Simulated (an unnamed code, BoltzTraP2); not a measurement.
# Carriers in CdSnS2 (invented, alpha-NaFeO2 type), part 2 of 3

Wanted: the gap, valleys, effective masses and constant-relaxation-time transport of CdSnS2 (invented, alpha-NaFeO2 type).

unnamed code; DFT PBE, scalar-relativistic, plane waves, PAW.

So far, gap on the ground-state mesh (eV): step 2 (a first look on a coarse mesh) 0.199; step 3 (relaxing cell and atoms) 0.476; step 4 (relaxing cell and atoms, k-mesh 12×12×12, smearing width 0.02 eV) 0.401. The relaxed cell has a = 4.035, c = 19.522 Å (conventional setting).

## 5. Tighter thresholds

The runs that follow take small differences, which need a base closer to rest than an ordinary relaxation gives.

File input.yaml:

```yaml
crystal:
  lattice:
    - [2.0174439463, 1.1647719738, 6.5072546522]
    - [-2.0174439463, 1.1647719738, 6.5072546522]
    - [0.0, -2.3295434426, 6.5072547426]
  atoms:
    - { symbol: Cd, position: [1.0, 0.0, 0.0] }
    - { symbol: Sn, position: [0.5, 0.5, 0.5] }
    - { symbol: S, position: [0.2558395048, 0.2558395048, 0.2558395048] }
    - { symbol: S, position: [0.7441604952, 0.7441604952, 0.7441604952] }
kpoints:
  mp_grid: { grid: [12, 12, 12] }
hamiltonian:
  xc: pbe
scf:
  occupations: { method: fixed }
output:
  forces: true
  stress: true
  eigenvalues: true
  write_density: true
  write_potential: true
  elf: true
  volumetric_format: npy
relax:
  adjacent_minimum: "off"
  f_tol: 0.001
  max_steps: 60
  cell: { stress_tol: 0.01 }
```

Run with:

```sh
$ dft run input.yaml --threads 2 --pin off --max-ram 5120MiB --backend cpu --events-out ev --progress --plain --runs-dir out
```

Numbers of over 12 decimals in the logs are rounded to 6 here.

The log of the run:

```text
[...]
Crystal: 4 atoms, lattice volume = 91.747 Å³
Basis set: ecut = 420 eV, 1779 PW (Γ), FFT grids on a1−a2, a2, −a2+a3, exchange–correlation on 54×96×54 points (8 copies of the dense FFT grid, shifted against one another)
Bands: 28, of which v1, the nominal top of the filled ones, is band 23 counted from 1 (22 counted from 0)
Symmetry: 12 space group operations
[...]
k-points: 189 of 1728
[...]
SCF iter   1: F=—  HF=-16084.611836 eV  |F-HF|=—  |Δ(HF+E_count)|=         —  Δρ=1.38e-3  dr2=1.95e-3  ethr=1.77e-3  ⟨swp⟩=5.0  Hψ=18784  notcnv=0  defer=547
[...]
SCF iter   6: F=-16084.611670 eV  HF=-16084.611670 eV  |F-HF|=3.25e-9  |Δ(HF+E_count)|=   6.58e-8  Δρ=3.02e-6  dr2=8.64e-9  ethr=1.69e-10  ⟨swp⟩=11.3  Hψ=41572  notcnv=0
SCF 1 converged in 6 iterations: F = -16084.611670 eV  dr2 = 8.64e-9
[...]
relax step   1: F+E_penalty+E_count = -16084.61167027 eV  Δ(F+E_penalty+E_count) = +0.000e0 eV  max|allowed force component| = 2.267e-5 eV/Å  Δτ_max = 0.0000 Å  P = -0.000 GPa  Ω = 91.747 Å³  (6 SCF iters, dr2 threshold 1.00e-7 eV, accepted)
[...]
SCF iter   5: F=-16084.611670 eV  HF=-16084.611670 eV  |F-HF|=1.82e-12  |Δ(HF+E_count)|=  7.28e-12  Δρ=5.11e-8  dr2=1.37e-12  ethr=1.00e-12  ⟨swp⟩=10.9  Hψ=31000  notcnv=0
SCF 2 converged in 5 iterations: F = -16084.611670 eV  dr2 = 1.37e-12
relax step   2: F+E_penalty+E_count = -16084.61167027 eV  Δ(F+E_penalty+E_count) = -3.596e-9 eV  max|allowed force component| = 3.098e-5 eV/Å  Δτ_max = 0.0000 Å  P = -0.001 GPa  Ω = 91.747 Å³  stress off target by 6.37e-4 GPa  SCF on the basis re-selected at this cell (its energy is not comparable with the rows above)  (5 SCF iters)
[...]
SCF converged after 5 iterations
Free energy (F): -16084.611670 eV
[...]
Internal energy: -16084.611670 eV  (E = F + TS)
E sigma→0 (E₀):  -16084.611670 eV
Fermi energy:    9.197445 eV
[...]
--- Forces (eV/Å), atoms counted from 1 ---
  atom   1  Cd     0.00000000     0.00000000     0.00000000
  atom   2  Sn    -0.00000000     0.00000000    -0.00000000
  atom   3  S      0.00000000    -0.00000000    -0.00003098
  atom   4  S      0.00000000     0.00000000     0.00003098
  max |Σ_I F_I| component: 3.16e-29 eV/Å
--- Stress (GPa, compression-positive) ---
       -0.000637       0.000000      -0.000000
        0.000000      -0.000637       0.000000
       -0.000000       0.000000      -0.000440
  P = ⅓ Tr σ = -0.0006 GPa (-0.006 kbar)
--- Band table (eV; the first three rows and the last of 189) ---
  k-point 0: bands = [... 19 lower, 7.1128, 7.1128, 7.5654, 7.5654, 10.3818, 11.8032, 11.8032, 12.5651, ... 1 higher]
  k-point 1: bands = [... 19 lower, 7.0719, 7.2276, 7.4669, 7.8441, 10.6993, 11.1646, 11.9449, 13.3195, ... 1 higher]
  k-point 2: bands = [... 19 lower, 6.9595, 7.0919, 7.2276, 8.5901, 10.4188, 11.5594, 12.2795, 13.5098, ... 1 higher]
  k-point 188: bands = [... 19 lower, 7.2233, 7.3860, 7.3860, 9.1177, 9.8480, 12.4367, 12.4367, 13.1403, ... 1 higher]
--- Relaxed structure (1 steps of the walk, 1 accepted, 1 SCFs on fresh bases) ---
[...]
cell:  # Å, volume = 91.7469 Å³
    - [2.017444, 1.164772, 6.507255]
    - [-2.017444, 1.164772, 6.507255]
    - [0.0, -2.329543, 6.507255]
  atoms:
    - { symbol: Cd, position: [1.000000, 0.0, -5.551115123125783e-17] }
    - { symbol: Sn, position: [0.5, 0.5, 0.5] }
    - { symbol: S, position: [0.2558395048, 0.2558395048, 0.2558395048] }
    - { symbol: S, position: [0.744160, 0.744160, 0.744160] }
```

Elapsed: 24 s, on 2 threads of Intel Xeon Platinum 8375C at 2.90GHz (Ice Lake), shared host; peak memory 0.72 GiB; 43 s of CPU time.

Little changed from the start: no atom moved by 0.005 Å and no cell edge by 0.1 %.

ELF in the ac plane of the conventional cell at fractional y = 0.000, with atoms of Cd and Sn and S within 0.2 Å of it. It is the smooth field of the valence electrons, not physical close to the nuclei.

Ten even steps from '0' (0.03) to '9' (0.83), each cell a mean:
```
65321223211246
11124677753111
00013455542100
00012233321000
76532223223456
57996210147996
57996210147996
76531111112467
00001122211000
00014677653100
33223466542223
01233111123320
12332211123321
22223577642222
00013566642100
10001111110001
88742111113578
36997310148984
78985211136998
54322233322345
00012233321000
00013566542100
21113577642112
86421111111357
```
Columns run along a (4.0 Å), rows up along c (19.5 Å), edges of the conventional cell, whose origin can differ from the input's. Atoms in or near the plane, at fractional coordinates: Cd at (0.00, 0.00), Sn at (0.00, 0.50), S at (0.00, 0.26), S at (0.00, 0.74).

Electrostatic potential energy in the ac plane of the conventional cell at fractional y = 0.000, with atoms of Cd and Sn and S within 0.2 Å of it. With pseudopotentials it is smooth inside the atoms' cores, unlike the true potential.

Ten even steps from '0' (-23 eV) to '9' (13 eV), each cell a mean:
```
12368999998531
88999999999988
99999998999999
99998877889999
89999888889998
01379999998620
00379999998510
88999888899998
99999988899999
99999999999999
66789999999876
98557999986468
76458999987457
77899999999887
99999999999999
99999888899999
67899988899987
00179999998400
12589999999742
99998877889999
99999888889999
99999999999999
67899999999877
01258999997420
```
Columns run along a (4.0 Å; values clipped at the 3rd and 97th percentile), rows up along c (19.5 Å), edges of the conventional cell, whose origin can differ from the input's. Atoms in or near the plane, at fractional coordinates: Cd at (0.00, 0.00), Sn at (0.00, 0.50), S at (0.00, 0.26), S at (0.00, 0.74).

Valence density in the ac plane of the conventional cell at fractional y = 0.000, with atoms of Cd and Sn and S within 0.2 Å of it. It is the smooth field of the valence electrons, not physical close to the nuclei.

Ten steps, logarithmic in the rise over the least value, from '0' (0 e/Å³) to '9' (16 e/Å³), each cell a mean:
```
98631100011478
11111111111111
00001111110000
00000111110000
21111111111112
34321100012344
34431100012343
22111111111112
00000111110000
00001122110000
22111111111122
87531000012468
87521000011357
11111111111111
00001122110000
00000111110000
32211111111122
34431100012343
34321100012334
11111111111111
00000111110000
00001112110000
32111111111123
98631000012479
```
Columns run along a (4.0 Å), rows up along c (19.5 Å), edges of the conventional cell, whose origin can differ from the input's. Atoms in or near the plane, at fractional coordinates: Cd at (0.00, 0.00), Sn at (0.00, 0.50), S at (0.00, 0.26), S at (0.00, 0.74).

## 6. Bands over the whole zone

Transport needs the bands over the whole zone. They are solved at fixed density on 18×18×18 points, with empty bands.

input.yaml, the sections that differ from step 5:

```yaml
kpoints:
  mp_grid: { grid: [12, 12, 12] }
  band_path:
    path:
      - [[0.0, 0.0, 0.0], [0.5, 0.5, 0.5], [0.81197365, 0.18802635, 0.5]]
      - [[0.5, -0.18802635, 0.18802635], [0.5, 0.0, 0.0], [0.0, 0.0, 0.0], [0.34401318, -0.34401318, 0.0]]
      - [[0.65598682, 0.0, 0.34401318], [0.5, 0.0, 0.5], [0.0, 0.0, 0.0]]
    npoints: 8
scf:
  occupations: { method: gaussian, width: 0.01 }
  n_extra_bands: 10
output:
  eigenvalues: true
  boltztrap: { nscf_kmesh: [18, 18, 18] }
checkpoint:
  read: start.run
  write: ck
  compress: false
  write_wavefunctions: false
  write_every: 100000
# crystal, hamiltonian: as in step 5
# relax: removed
```

The log of the run:

```text
Warning: checkpoint.read: basis.xc_grid differs: saved 2, current 1 (points along each axis for each point of the dense box; where the key is left out runs that use forces, runs that use the stress, dielectric runs by a finite field, finite-displacement phonons, runs of phonons.displacement_patterns under a GGA or a meta-GGA, phonons by method: dfpt, dielectric runs by the response, runs on support functions, runs on [...]
Warning: checkpoint.read: basis.fft_grid_basis: the saved state records [[1, -1, 0], [0, 1, 0], [0, -1, 1]]; without it this run's FFT boxes would lie on [[1, 0, -1], [0, 1, -1], [0, 0, 1]]; this run lays them on the saved basis, on which the saved density and orbitals are stored
[...]
Crystal: 4 atoms, lattice volume = 91.747 Å³
Basis set: ecut = 420 eV, 1779 PW (Γ), FFT grids on a1−a2, a2, −a2+a3
Bands: 33, of which v1, the nominal top of the filled ones, is band 23 counted from 1 (22 counted from 0)
Symmetry: 12 space group operations
[...]
k-points: 189 of 1728
[...]
SCF iter   6: F=-16084.611677 eV  HF=-16084.611677 eV  |F-HF|=3.64e-12  |Δ(HF+E_count)|=  1.82e-12  Δρ=4.07e-9  dr2=1.10e-14  ethr=1.00e-12  ⟨swp⟩=1.0  Hψ=13294  notcnv=0
SCF 1 converged in 6 iterations: F = -16084.611677 eV  dr2 = 1.10e-14
[...]
NSCF: frozen V_eff on 59 k-points
[...]
SCF converged after 6 iterations
Free energy (F): -16084.611677 eV
[...]
Internal energy: -16084.611677 eV  (E = F + TS)
E sigma→0 (E₀):  -16084.611677 eV
Fermi energy:    9.397861 eV
[...]
--- Band table (eV; the first three rows and the last of 189) ---
  k-point 0: bands = [... 19 lower, 7.1128, 7.1128, 7.5654, 7.5654, 10.3818, 11.8032, 11.8032, 12.5651, ... 6 higher]
  k-point 1: bands = [... 19 lower, 7.0719, 7.2276, 7.4669, 7.8441, 10.6993, 11.1646, 11.9449, 13.3195, ... 6 higher]
  k-point 2: bands = [... 19 lower, 6.9595, 7.0919, 7.2276, 8.5901, 10.4188, 11.5594, 12.2795, 13.5098, ... 6 higher]
  k-point 188: bands = [... 19 lower, 7.2233, 7.3860, 7.3860, 9.1177, 9.8480, 12.4367, 12.4367, 13.1404, ... 6 higher]
```

Wall time 27 s (2 threads); peak memory 1 GiB.

The electronic bands at the labelled points (eV, zero at the Fermi level of the run; v1 is the highest filled band, c1 the lowest empty one):

| point | v4 | v3 | v2 | v1 | c1 | c2 | c3 | c4 |
| --- | --- | --- | --- | --- | --- | --- | --- | --- |
| Γ | -2.29 | -2.29 | -1.83 | -1.83 | 0.98 | 2.40 | 2.40 | 3.17 |
| halfway | -2.24 | -1.91 | -1.91 | -1.15 | 0.83 | 2.68 | 2.68 | 3.39 |
| T | -2.17 | -2.01 | -2.01 | -0.28 | 0.45 | 3.04 | 3.04 | 3.74 |
| halfway | -3.31 | -2.55 | -2.47 | -1.06 | 1.02 | 2.73 | 2.76 | 4.05 |
| H2 | -4.31 | -2.98 | -2.93 | -1.16 | 0.64 | 2.69 | 3.67 | 3.85 |
| jump to H0 | -4.31 | -2.98 | -2.93 | -1.16 | 0.64 | 2.69 | 3.67 | 3.85 |
| halfway | -4.17 | -3.46 | -3.15 | -0.56 | 1.40 | 2.33 | 2.64 | 4.52 |
| L | -3.73 | -2.97 | -2.82 | -1.50 | 0.20 | 2.92 | 3.55 | 3.94 |
| halfway | -2.60 | -2.44 | -2.41 | -0.70 | 1.03 | 2.53 | 3.22 | 3.59 |
| Γ | -2.29 | -2.29 | -1.83 | -1.83 | 0.98 | 2.40 | 2.40 | 3.17 |
| halfway | -3.62 | -3.10 | -1.77 | -0.33 | 1.41 | 2.46 | 3.13 | 3.17 |
| S0 | -3.99 | -3.35 | -2.75 | -1.12 | 1.00 | 2.32 | 3.68 | 3.86 |
| jump to S2 | -3.99 | -3.35 | -2.75 | -1.12 | 1.00 | 2.32 | 3.68 | 3.86 |
| halfway | -3.38 | -2.71 | -2.36 | -2.10 | 1.41 | 1.58 | 3.12 | 3.86 |
| F | -3.61 | -3.56 | -1.81 | -1.80 | 0.87 | 2.42 | 2.62 | 3.27 |
| halfway | -2.91 | -2.07 | -2.07 | -1.17 | 0.54 | 3.05 | 3.22 | 4.05 |
| Γ | -2.29 | -2.29 | -1.83 | -1.83 | 0.98 | 2.40 | 2.40 | 3.17 |

On this path the gap is indirect, 0.40 eV, with the valence top between T and H2 and the conduction bottom at L. The least direct gap is 0.73 eV.

## 7. Search between mesh points

An extremum need not lie on a mesh point. Small steps around each candidate give slope and curvature, and a Newton step moves towards the true extremum.

input.yaml, the sections that differ from step 6:

```yaml
kpoints:
  mp_grid: { grid: [12, 12, 12] }
output:
  eigenvalues: true
  eigenstates:
    kpoints:
      - [0.222222222, -0.5, -0.277777778]
      - [0.238514621, -0.516292399, -0.277777778]
      - [0.231628645, -0.490593578, -0.296590618]
      - [0.274773268, -0.447448954, -0.225226731]
      - [0.240394033, -0.504869121, -0.291080465]
      - [0.227091343, -0.518171811, -0.264475091]
      - [0.270901889, -0.474361265, -0.240618576]
      - [0.196583487, -0.548679667, -0.314936979]
      [... 49 more points cut here ...]
# crystal, hamiltonian, scf, checkpoint: as in step 6
```

The log of the run:

```text
[...]
Crystal: 4 atoms, lattice volume = 91.747 Å³
Basis set: ecut = 420 eV, 1779 PW (Γ), FFT grids on a1−a2, a2, −a2+a3
Bands: 33, of which v1, the nominal top of the filled ones, is band 23 counted from 1 (22 counted from 0)
Symmetry: 12 space group operations
[...]
k-points: 189 of 1728
[...]
SCF iter   6: F=-16084.611677 eV  HF=-16084.611677 eV  |F-HF|=3.64e-12  |Δ(HF+E_count)|=  1.82e-12  Δρ=4.07e-9  dr2=1.10e-14  ethr=1.00e-12  ⟨swp⟩=1.0  Hψ=13294  notcnv=0
SCF 1 converged in 6 iterations: F = -16084.611677 eV  dr2 = 1.10e-14
[...]
SCF converged after 6 iterations
Free energy (F): -16084.611677 eV
[...]
Internal energy: -16084.611677 eV  (E = F + TS)
E sigma→0 (E₀):  -16084.611677 eV
Fermi energy:    9.397861 eV
[...]
--- Band table (eV; the first three rows and the last of 189) ---
  k-point 0: bands = [... 19 lower, 7.1128, 7.1128, 7.5654, 7.5654, 10.3818, 11.8032, 11.8032, 12.5651, ... 6 higher]
  k-point 1: bands = [... 19 lower, 7.0719, 7.2276, 7.4669, 7.8441, 10.6993, 11.1646, 11.9449, 13.3195, ... 6 higher]
  k-point 2: bands = [... 19 lower, 6.9595, 7.0919, 7.2276, 8.5901, 10.4188, 11.5594, 12.2795, 13.5098, ... 6 higher]
  k-point 188: bands = [... 19 lower, 7.2233, 7.3860, 7.3860, 9.1177, 9.8480, 12.4367, 12.4367, 13.1404, ... 6 higher]
```

Run time: 11 s. Hardware: 2 threads; peak memory 0.7 GiB.

## 8. Locating the extrema

input.yaml, the sections that differ from step 7:

```yaml
output:
  eigenvalues: true
  eigenstates:
    kpoints:
      - [0.252894975, -0.500446688, -0.248222675]
      - [0.258325775, -0.505877487, -0.248222675]
      - [0.256030449, -0.497311214, -0.254493622]
      - [0.27041199, -0.482929672, -0.230705659]
      - [0.258952245, -0.502069728, -0.252656904]
      - [0.254518015, -0.506503958, -0.243788446]
      - [0.269121531, -0.491900443, -0.235836275]
      - [0.24434873, -0.516673243, -0.260609075]
      [... 30 more points cut here ...]
# crystal, kpoints, hamiltonian, scf, checkpoint: as in step 7
```

The log of the run:

```text
[...]
Crystal: 4 atoms, lattice volume = 91.747 Å³
Basis set: ecut = 420 eV, 1779 PW (Γ), FFT grids on a1−a2, a2, −a2+a3
Bands: 33, of which v1, the nominal top of the filled ones, is band 23 counted from 1 (22 counted from 0)
Symmetry: 12 space group operations
[...]
k-points: 189 of 1728
[...]
--- Band table (eV; the first three rows and the last of 189) ---
  k-point 0: bands = [... 19 lower, 7.1128, 7.1128, 7.5654, 7.5654, 10.3818, 11.8032, 11.8032, 12.5651, ... 6 higher]
  k-point 1: bands = [... 19 lower, 7.0719, 7.2276, 7.4669, 7.8441, 10.6993, 11.1646, 11.9449, 13.3195, ... 6 higher]
  k-point 2: bands = [... 19 lower, 6.9595, 7.0919, 7.2276, 8.5901, 10.4188, 11.5594, 12.2795, 13.5098, ... 6 higher]
  k-point 188: bands = [... 19 lower, 7.2233, 7.3860, 7.3860, 9.1177, 9.8480, 12.4367, 12.4367, 13.1404, ... 6 higher]
[key lines of the parts left out:]
SCF converged after 6 iterations
Free energy (F): -16084.611677 eV
Fermi energy:    9.397861 eV
```

Wall time 11 s (2 threads); peak memory 0.68 GiB.

## 9. Curvature at the band edges

Central differences along 13 directions give the curvature at each extremum. Two step lengths are used, which the caption names.

input.yaml, the sections that differ from step 8:

```yaml
output:
  eigenvalues: true
  eigenstates:
    kpoints:
      - [0.0, 0.0, -0.5]
      - [0.002568689, -0.002568689, -0.5]
      - [0.001483034, 0.001483034, -0.502966067]
      - [0.008285294, 0.008285294, -0.491714706]
      - [0.002865001, -0.000767674, -0.502097326]
      - [0.000767674, -0.002865001, -0.497902674]
      - [0.007674925, 0.00404225, -0.494141412]
      - [-0.00404225, -0.007674925, -0.505858588]
      [... 257 more points cut here ...]
# crystal, kpoints, hamiltonian, scf, checkpoint: as in step 8
```

The log of the run:

```text
[...]
Crystal: 4 atoms, lattice volume = 91.747 Å³
Basis set: ecut = 420 eV, 1779 PW (Γ), FFT grids on a1−a2, a2, −a2+a3
Bands: 33, of which v1, the nominal top of the filled ones, is band 23 counted from 1 (22 counted from 0)
Symmetry: 12 space group operations
[...]
k-points: 189 of 1728
[...]
SCF iter   6: F=-16084.611677 eV  HF=-16084.611677 eV  |F-HF|=3.64e-12  |Δ(HF+E_count)|=  1.82e-12  Δρ=4.07e-9  dr2=1.10e-14  ethr=1.00e-12  ⟨swp⟩=1.0  Hψ=13294  notcnv=0
SCF 1 converged in 6 iterations: F = -16084.611677 eV  dr2 = 1.10e-14
[...]
SCF converged after 6 iterations
Free energy (F): -16084.611677 eV
[...]
Internal energy: -16084.611677 eV  (E = F + TS)
E sigma→0 (E₀):  -16084.611677 eV
Fermi energy:    9.397861 eV
[...]
--- Band table (eV; the first three rows and the last of 189) ---
  k-point 0: bands = [... 19 lower, 7.1128, 7.1128, 7.5654, 7.5654, 10.3818, 11.8032, 11.8032, 12.5651, ... 6 higher]
  k-point 1: bands = [... 19 lower, 7.0719, 7.2276, 7.4669, 7.8441, 10.6993, 11.1646, 11.9449, 13.3195, ... 6 higher]
  k-point 2: bands = [... 19 lower, 6.9595, 7.0919, 7.2276, 8.5901, 10.4188, 11.5594, 12.2795, 13.5098, ... 6 higher]
  k-point 188: bands = [... 19 lower, 7.2233, 7.3860, 7.3860, 9.1177, 9.8480, 12.4367, 12.4367, 13.1404, ... 6 higher]
```

The job ended after 17 s (2 threads; peak memory 0.69 GiB; 34 s of CPU time).

This step gave:

```
gap                             : 0.3727 eV
least direct gap at the extrema : 0.7303 eV
```

Principal masses from central differences at 0.008 and 0.03 1/Å; none where several bands meet, where no mass tensor could be fitted or where the gap at the point is too small for a parabola. Band extrema:

| band | point | k1 | k2 | k3 | valleys in the zone | degeneracy | E - E_VBM (eV) | direct gap there (eV) | m1 (m_e) | m2 (m_e) | m3 (m_e) | DOS mass of one valley (m_e) | conductivity mass (m_e) | non-parabolicity (1/eV) |
| --- | --- | --- | --- | --- | --- | --- | --- | --- | --- | --- | --- | --- | --- | --- |
| conduction | L | 0 | 0 | -0.5 | 3 | 1 | 0.3727 | 1.705 | 0.155 | 0.177 | 0.587 | 0.253 | 0.217 | - |
| conduction | (0.25,0.5,0.75) | 0.2497 | 0.5 | -0.2497 | 6 | 1 | 0.468 | 1.953 | 0.183 | 0.222 | 0.388 | 0.251 | 0.239 | - |
| conduction | T | -0.5 | -0.5 | -0.5 | 1 | 1 | 0.6226 | 0.7303 | 0.187 | 0.187 | 0.224 | 0.199 | 0.198 | - |
| valence | (0.44,0.5,0.56) | 0.4441 | -0.5 | -0.4441 | 6 | 1 | 0 | 1.127 | 0.258 | 0.371 | 25.6 | 1.35 | 0.454 | - |
| valence | Γ-S_0 0.56 | 0 | 0.1927 | -0.1927 | 6 | 1 | -0.1444 | 1.939 | 0.151 | 0.704 | 1.18 | 0.501 | 0.338 | - |

Cartesian directions of the cell. Directional masses, by row:

| band | point | branch from the edge | offset from the edge (eV) | m along 100 (m_e) | m along 010 (m_e) | m along 001 (m_e) | m along 110 (m_e) | m along 101 (m_e) | m along 011 (m_e) | m along 111 (m_e) |
| --- | --- | --- | --- | --- | --- | --- | --- | --- | --- | --- |
| conduction | L | 1 | 0 | 0.178 | 0.574 | 0.156 | 0.271 | 0.166 | 0.276 | 0.233 |
| conduction | (0.25,0.5,0.75) | 1 | 0 | 0.227 | 0.314 | 0.202 | 0.365 | 0.196 | 0.261 | 0.278 |
| conduction | T | 1 | 0 | 0.187 | 0.187 | 0.224 | 0.187 | 0.204 | 0.204 | 0.198 |
| valence | (0.44,0.5,0.56) | 1 | 0 | 1.16 | 0.481 | 0.273 | 0.395 | 0.332 | 0.41 | 0.32 |
| valence | Γ-S_0 0.56 | 1 | 0 | 0.234 | 0.501 | 0.384 | 0.195 | 0.188 | 0.295 | 0.16 |

The refined gap is 0.373 eV, 28 meV under the value on the ground-state mesh, which misses an extremum.

(Part 2 of 3 ends here.)

[Launcher and loader lines and one remark on files are left out of these logs.]

[Logs are printed without paths, hosts, clocks, repeated set-up lines and the standing remarks that a program may print on its own settings, such as how far it seeks lower states.]

[Hosts, paths, dates, database ids (printed as entryN), source tags and the programs' standing remarks are cut or masked in the printed files.]
